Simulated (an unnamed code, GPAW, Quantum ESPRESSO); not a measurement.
# KRb3Cl4 (K on 25 % of the Rb sites, one arrangement): unfolded bands, part 3 of 8

Wanted: the spectral function A(k,E) of KRb3Cl4 (K on 25 % of the Rb sites, one arrangement) along the parent's path.

unnamed code, Quantum ESPRESSO 7.5 and GPAW 26.7.0; DFT, LDA, plane-wave PAW, default files, scalar-relativistic (the session's first sound run).

So far, gap on the k-mesh (eV): step 3 (effective bands) 5.22.

The structure was built from a prototype and need not be the compound's stable phase.

### Step 4. Quantum ESPRESSO: self-consistent run

This step: DFT, LDA, plane waves, ultrasoft GBRV pseudopotentials, scalar-relativistic (Quantum ESPRESSO 7.5).

The main run's cell is run in Quantum ESPRESSO, with other potentials, to see which digits hang on the program.

scf.in reads:

```
&control
  calculation = 'scf'
  prefix = 'pes'
  outdir = './tmp'
  pseudo_dir = './pp'
  tprnfor = .true.
  tstress = .true.
/
&system
  ibrav = 0
  nat = 16
  ntyp = 3
  ecutwfc = 40.0
  ecutrho = 200.0
  occupations = 'smearing'
  nbnd = 85
  smearing = 'fd'
  degauss = 0.00147
/
&electrons
  conv_thr = 9.6e-08
  mixing_beta = 0.5
  electron_maxstep = 120
/
ATOMIC_SPECIES
K 39.0983 k_lda_v1.4.uspp.F.UPF
Rb 85.4678 rb_lda_v1.uspp.F.UPF
Cl 35.4500 cl_lda_v1.4.uspp.F.UPF
CELL_PARAMETERS angstrom
 7.427000000 0.000000000 0.000000000
 0.000000000 7.427000000 0.000000000
 0.000000000 0.000000000 7.427000000
ATOMIC_POSITIONS crystal
K -0.000000000 0.000000000 -0.000000000
K -0.000000000 0.000000000 0.500000000
Rb 0.000000000 0.500000000 0.000000000
Rb -0.000000000 0.500000000 0.500000000
Rb 0.500000000 -0.000000000 0.000000000
Rb 0.500000000 -0.000000000 0.500000000
Rb 0.500000000 0.500000000 0.000000000
Rb 0.500000000 0.500000000 0.500000000
Cl 0.245006804 0.245006804 0.250000000
Cl 0.245006804 0.245006804 0.750000000
Cl 0.245006804 0.754993196 0.250000000
Cl 0.245006804 0.754993196 0.750000000
Cl 0.754993196 0.245006804 0.250000000
Cl 0.754993196 0.245006804 0.750000000
Cl 0.754993196 0.754993196 0.250000000
Cl 0.754993196 0.754993196 0.750000000
K_POINTS automatic
4 4 4 0 0 0
```

The run is started by

```bash
$ OMP_NUM_THREADS=1 mpirun -n 8 pw.x -nk 8 -in scf.in > scf.out
```

The log of the run:

```text
Program PWSCF v.7.5 starts

     This program is part of the open-source Quantum ESPRESSO suite
     for quantum simulation of materials; please cite
         "P. Giannozzi et al., J. Phys.:Condens. Matter 21 395502 (2009);
         "P. Giannozzi et al., J. Phys.:Condens. Matter 29 465901 (2017);
         "P. Giannozzi et al., J. Chem. Phys. 152 154105 (2020);
          URL
     in publications or presentations arising from this work. More details at

     Parallel version (MPI & OpenMP), running on       8 processor cores
     Number of MPI processes:                 8
     Threads/MPI process:                     1

     MPI processes distributed on     1 nodes
     5099 MiB available memory on the printing compute node when the environment starts

     Current dimensions of program PWSCF are:
     Max number of different atomic species (ntypx) = 10
     Max number of k-points (npk) =  40000
     Max angular momentum in pseudopotentials (lmaxx) =  4
     Found identity + (  0.0000  0.0000 -0.5000) symmetry
     This is a supercell, fractional translations are disabled
     Message from routine setup:
     using ibrav=0 with symmetry is DISCOURAGED, use correct ibrav instead

     K-points division:     npool     =       8
     Subspace diagonalization in iterative solution of the eigenvalue problem:
     a serial algorithm will be used

     G-vector sticks info
     --------------------
     sticks:   dense  smooth     PW     G-vecs:    dense   smooth      PW
     Sum        3133    2509    697               131995    94533   13997

     Using Slab Decomposition

     bravais-lattice index     =            0
     lattice parameter (alat)  =      14.0350  a.u.
     unit-cell volume          =    2764.6291 (a.u.)^3
     number of atoms/cell      =           16
     number of atomic types    =            3
     number of electrons       =       128.00
     number of Kohn-Sham states=           85
     kinetic-energy cutoff     =      40.0000  Ry
     charge density cutoff     =     200.0000  Ry
     scf convergence threshold =      9.6E-08
     mixing beta               =       0.5000
     number of iterations used =            8  plain     mixing
     Exchange-correlation=  SLA  PZ   NOGX NOGC
                           (   1   1   0   0   0   0   0)

     celldm(1)=  14.034996  celldm(2)=   0.000000  celldm(3)=   0.000000
     celldm(4)=   0.000000  celldm(5)=   0.000000  celldm(6)=   0.000000

     crystal axes: (cart. coord. in units of alat)
               a(1) = (   1.000000   0.000000   0.000000 )
               a(2) = (   0.000000   1.000000   0.000000 )
               a(3) = (   0.000000   0.000000   1.000000 )

     reciprocal axes: (cart. coord. in units 2 pi/alat)
               b(1) = (  1.000000  0.000000  0.000000 )
               b(2) = (  0.000000  1.000000  0.000000 )
               b(3) = (  0.000000  0.000000  1.000000 )

     PseudoPot. # 1 for K  read from file:
     ./pp/k_lda_v1.4.uspp.F.UPF
     Pseudo is Ultrasoft + core correction, Zval =  9.0
     Generated by new atomic code, or converted to UPF format
     Using radial grid of  841 points,  6 beta functions with:
                l(1) =   0
                l(2) =   0
                l(3) =   1
                l(4) =   1
                l(5) =   2
                l(6) =   2
     Q(r) pseudized with  6 coefficients,  rinner =    1.500   1.500   1.500
                                                       1.500   1.500

     PseudoPot. # 2 for Rb read from file:
     ./pp/rb_lda_v1.uspp.F.UPF
     Pseudo is Ultrasoft + core correction, Zval =  9.0
     Generated by new atomic code, or converted to UPF format
     Using radial grid of  881 points,  6 beta functions with:
                l(1) =   0
                l(2) =   0
                l(3) =   1
                l(4) =   1
                l(5) =   2
                l(6) =   2
     Q(r) pseudized with  8 coefficients,  rinner =    1.900   1.900   1.900
                                                       1.900   1.900

     PseudoPot. # 3 for Cl read from file:
     ./pp/cl_lda_v1.4.uspp.F.UPF
     Pseudo is Ultrasoft + core correction, Zval =  7.0
     Generated by new atomic code, or converted to UPF format
     Using radial grid of  909 points,  6 beta functions with:
                l(1) =   0
                l(2) =   0
                l(3) =   1
                l(4) =   1
                l(5) =   2
                l(6) =   2
     Q(r) pseudized with  8 coefficients,  rinner =    1.300   1.300   1.300
                                                       1.300   1.300

     atomic species   valence    mass     pseudopotential
     K                 9.00    39.09830     K ( 1.00)
     Rb                9.00    85.46780     Rb( 1.00)
     Cl                7.00    35.45000     Cl( 1.00)

     16 Sym. Ops., with inversion, found

   Cartesian axes

     site n.     atom                  positions (alat units)
         1        K      tau(   1) = (   0.0000000   0.0000000   0.0000000  )
         2        K      tau(   2) = (   0.0000000   0.0000000   0.5000000  )
         3        Rb     tau(   3) = (   0.0000000   0.5000000   0.0000000  )
         4        Rb     tau(   4) = (   0.0000000   0.5000000   0.5000000  )
         5        Rb     tau(   5) = (   0.5000000   0.0000000   0.0000000  )
         6        Rb     tau(   6) = (   0.5000000   0.0000000   0.5000000  )
         7        Rb     tau(   7) = (   0.5000000   0.5000000   0.0000000  )
         8        Rb     tau(   8) = (   0.5000000   0.5000000   0.5000000  )
         9        Cl     tau(   9) = (   0.2450068   0.2450068   0.2500000  )
        10        Cl     tau(  10) = (   0.2450068   0.2450068   0.7500000  )
        11        Cl     tau(  11) = (   0.2450068   0.7549932   0.2500000  )
        12        Cl     tau(  12) = (   0.2450068   0.7549932   0.7500000  )
        13        Cl     tau(  13) = (   0.7549932   0.2450068   0.2500000  )
        14        Cl     tau(  14) = (   0.7549932   0.2450068   0.7500000  )
        15        Cl     tau(  15) = (   0.7549932   0.7549932   0.2500000  )
        16        Cl     tau(  16) = (   0.7549932   0.7549932   0.7500000  )

     number of k points=    18  Fermi-Dirac smearing, width (Ry)=  0.0015
                       cart. coord. in units 2pi/alat
        k(    1) = (   0.0000000   0.0000000   0.0000000), wk =   0.0312500
        k(    2) = (   0.0000000   0.0000000   0.2500000), wk =   0.0625000
        k(    3) = (   0.0000000   0.0000000  -0.5000000), wk =   0.0312500
        k(    4) = (   0.0000000   0.2500000   0.2500000), wk =   0.2500000
[...]
negative rho (up, down):  4.764E-01 0.000E+00

     total energy              =    -702.10906669 Ry
     estimated scf accuracy    <       0.00000811 Ry

     iteration #  7     ecut=    40.00 Ry     beta= 0.50
     Davidson diagonalization with overlap
     ethr =  6.33E-09,  avg # of iterations =  4.1

     negative rho (up, down):  4.760E-01 0.000E+00

     total energy              =    -702.10906935 Ry
     estimated scf accuracy    <       0.00000050 Ry

     iteration #  8     ecut=    40.00 Ry     beta= 0.50
     Davidson diagonalization with overlap
     ethr =  3.88E-10,  avg # of iterations =  4.9

     negative rho (up, down):  4.759E-01 0.000E+00

     End of self-consistent calculation

          k = 0.0000 0.0000 0.0000 ( 11753 PWs)   bands (ev):

   -23.6620 -23.6320 -20.6589 -20.5890 -20.4468 -20.4395 -20.3792 -20.3713
    -9.0808  -9.0761  -9.0761  -8.9312  -8.6232  -8.6232  -8.6211  -8.4217
    -7.4230  -7.3935  -7.3935  -7.2867  -7.2867  -7.1983  -5.1507  -5.1492
    -5.1231  -5.1231  -5.0466  -5.0466  -4.7258  -4.5543  -4.5543  -4.5401
    -4.5401  -4.4513  -4.3371  -4.3371  -4.2643  -4.2643  -4.2225  -4.2184
     1.6097   1.6441   1.6785   2.0058   2.0058   2.0101   2.5164   2.6432
     2.6432   2.6475   2.6475   2.7587   3.4041   3.4159   3.4159   3.4182
     3.4182   3.4349   3.6072   3.6179   3.6179   3.7060   3.7138   3.7271
     8.9478   9.4939   9.5125   9.5345   9.6986   9.7802  10.6131  10.6131
    10.6343  11.1241  11.1605  11.1974  12.3601  12.4043  12.4519  12.4519
    12.4895  12.4976  12.4981  12.5372  12.6012

          k = 0.0000 0.0000 0.2500 ( 11804 PWs)   bands (ev):

   -23.6577 -23.6365 -20.6487 -20.5993 -20.4370 -20.4296 -20.3892 -20.3814
    -9.0556  -9.0202  -9.0202  -8.9497  -8.7035  -8.7035  -8.5931  -8.4522
    -7.3905  -7.3656  -7.3656  -7.2940  -7.2940  -7.2325  -5.0938  -5.0938
    -5.0500  -5.0409  -5.0409  -5.0303  -4.6745  -4.5648  -4.5648  -4.5551
    -4.5510  -4.5510  -4.3774  -4.3326  -4.3326  -4.3193  -4.2789  -4.2789
     1.7424   1.8459   1.8754   2.0991   2.0991   2.2143   2.3802   2.5500
[...]
12.3720  12.5501  12.6997  12.7343  12.7361

          k = 0.0000 0.0000-0.5000 ( 11804 PWs)   bands (ev):

[...]
12.3646  12.3647  12.7416  12.7416  12.7417

          k = 0.0000 0.2500 0.2500 ( 11786 PWs)   bands (ev):

[...]
12.2485  12.3452  12.3671  12.5671  12.7057

          k = 0.0000 0.2500-0.5000 ( 11826 PWs)   bands (ev):

[...]
12.1224  12.1225  12.4795  12.4801  12.6577

          k = 0.0000-0.5000-0.5000 ( 11872 PWs)   bands (ev):

[...]
12.0291  12.0291  12.0920  12.0920  12.1274

          k = 0.2500 0.2500 0.2500 ( 11785 PWs)   bands (ev):

[...]
12.2646  12.3090  12.3225  12.6265  12.6919

          k = 0.2500 0.2500-0.5000 ( 11808 PWs)   bands (ev):

[...]
12.1729  12.1729  12.5741  12.5744  12.5951

          k = 0.2500-0.5000-0.5000 ( 11832 PWs)   bands (ev):

[...]
12.1245  12.1322  12.1533  12.1534  12.1814

          k =-0.5000-0.5000-0.5000 ( 11752 PWs)   bands (ev):

[...]
12.1226  12.1226  12.2240  12.2240  12.2241

          k = 0.0000 0.2500 0.0000 ( 11804 PWs)   bands (ev):

[...]
12.4387  12.4768  12.4847  12.5727  12.6577

          k = 0.0000-0.5000 0.0000 ( 11804 PWs)   bands (ev):

[...]
12.1454  12.4930  12.5815  12.5950  12.9256

          k = 0.2500 0.2500 0.0000 ( 11786 PWs)   bands (ev):

[...]
12.2241  12.3090  12.3856  12.5942  12.7113

          k = 0.2500-0.5000 0.0000 ( 11826 PWs)   bands (ev):

[...]
12.0251  12.1644  12.3724  12.4423  12.6250

          k =-0.5000 0.0000 0.2500 ( 11826 PWs)   bands (ev):

[...]
12.0323  12.1579  12.4417  12.5079  12.5299

          k =-0.5000-0.5000 0.0000 ( 11872 PWs)   bands (ev):

[...]
11.9658  11.9889  12.0048  12.0651  12.0651

          k = 0.2500-0.5000 0.2500 ( 11808 PWs)   bands (ev):

[...]
12.0839  12.2357  12.4433  12.5980  12.5991

          k =-0.5000-0.5000 0.2500 ( 11832 PWs)   bands (ev):

[...]
-7.3544  -7.3544  -7.3509  -7.2850  -7.2850  -7.2324  -5.0371  -4.8656
    -4.8656  -4.7872  -4.7872  -4.7661  -4.7661  -4.7505  -4.7300  -4.6400
    -4.6263  -4.6089  -4.5820  -4.5694  -4.4523  -4.4427  -4.3491  -4.3491
     2.3508   2.3508   2.4386   2.4459   2.5106   2.5745   2.5745   2.6070
     2.6900   2.7000   2.7000   2.7723   2.8159   2.9256   2.9256   2.9687
     3.0892   3.0892   3.1145   3.1234   3.2641   3.3122   3.3122   3.3427
    10.8688  11.0454  11.0494  11.0494  11.3388  11.3388  11.4582  11.4652
    11.5869  11.7469  11.7469  11.7672  12.0027  12.0027  12.0429  12.0586
    12.0586  12.1359  12.1362  12.1782  12.1939

     the Fermi energy is     8.5021 ev

!    total energy              =    -702.10906955 Ry
     estimated scf accuracy    <       0.00000002 Ry
     smearing contrib. (-TS)   =      -0.00000000 Ry
     internal energy E=F+TS    =    -702.10906955 Ry

     The total energy is F=E-TS. E is the sum of the following terms:
     one-electron contribution =     -93.20582345 Ry
     hartree contribution      =      98.87373533 Ry
     xc contribution           =    -172.31057574 Ry
     ewald contribution        =    -535.46640568 Ry

     convergence has been achieved in   8 iterations

     negative rho (up, down):  4.759E-01 0.000E+00

     Forces acting on atoms (cartesian axes, Ry/au):

     atom    1 type  1   force =     0.00000000    0.00000000    0.00000000
     atom    2 type  1   force =     0.00000000    0.00000000    0.00000000
     atom    3 type  2   force =     0.00000000    0.00000000    0.00000000
     atom    4 type  2   force =     0.00000000    0.00000000    0.00000000
     atom    5 type  2   force =     0.00000000    0.00000000    0.00000000
     atom    6 type  2   force =     0.00000000    0.00000000    0.00000000
     atom    7 type  2   force =     0.00000000    0.00000000    0.00000000
     atom    8 type  2   force =     0.00000000    0.00000000    0.00000000
     atom    9 type  3   force =     0.00036566    0.00036566    0.00000032
     atom   10 type  3   force =     0.00036566    0.00036566   -0.00000032
     atom   11 type  3   force =     0.00036566   -0.00036566    0.00000032
     atom   12 type  3   force =     0.00036566   -0.00036566   -0.00000032
     atom   13 type  3   force =    -0.00036566    0.00036566    0.00000032
     atom   14 type  3   force =    -0.00036566    0.00036566   -0.00000032
     atom   15 type  3   force =    -0.00036566   -0.00036566    0.00000032
     atom   16 type  3   force =    -0.00036566   -0.00036566   -0.00000032

     Total force =     0.001463     Total SCF correction =     0.000059

     Computing stress (Cartesian axis) and pressure

     negative rho (up, down):  4.759E-01 0.000E+00
          total   stress  (Ry/bohr**3)                   (kbar)     P=        6.33
   0.00004385   0.00000000   0.00000000            6.45        0.00        0.00
   0.00000000   0.00004385   0.00000000            0.00        6.45        0.00
   0.00000000   0.00000000   0.00004135            0.00        0.00        6.08

     XML data file, charge density, pseudopotentials, collected wavefunctions

     Called by init_run:

     Called by electrons:

     Called by c_bands:

     Called by *egterg:

     Called by h_psi:

     General routines

     Parallel routines

=------------------------------------------------------------------------------=
   JOB DONE.
=------------------------------------------------------------------------------=
```

This step gave:

```
free energy       : -9552.6805 eV
Fermi energy      : 8.502 eV
pressure          : 0.633 GPa
gap on the k-mesh : 5.221 eV
```

At this level the gap is 5.22 eV on the k-mesh of the self-consistent run, which can miss the band edges.

[end of part 3 of 8]

[Logs are printed without paths, hosts, clocks, repeated set-up lines and the standing remarks that a program may print on its own settings, such as how far it seeks lower states.]

[Hosts, paths, dates, database ids (printed as entryN), source tags and the programs' standing remarks are cut or masked in the printed files.]

[Maps of the electrostatic potential energy from the unnamed code leave out the sawtooth potential of an applied field or a dipole correction, so their vacuum need not be flat; work functions include it.]
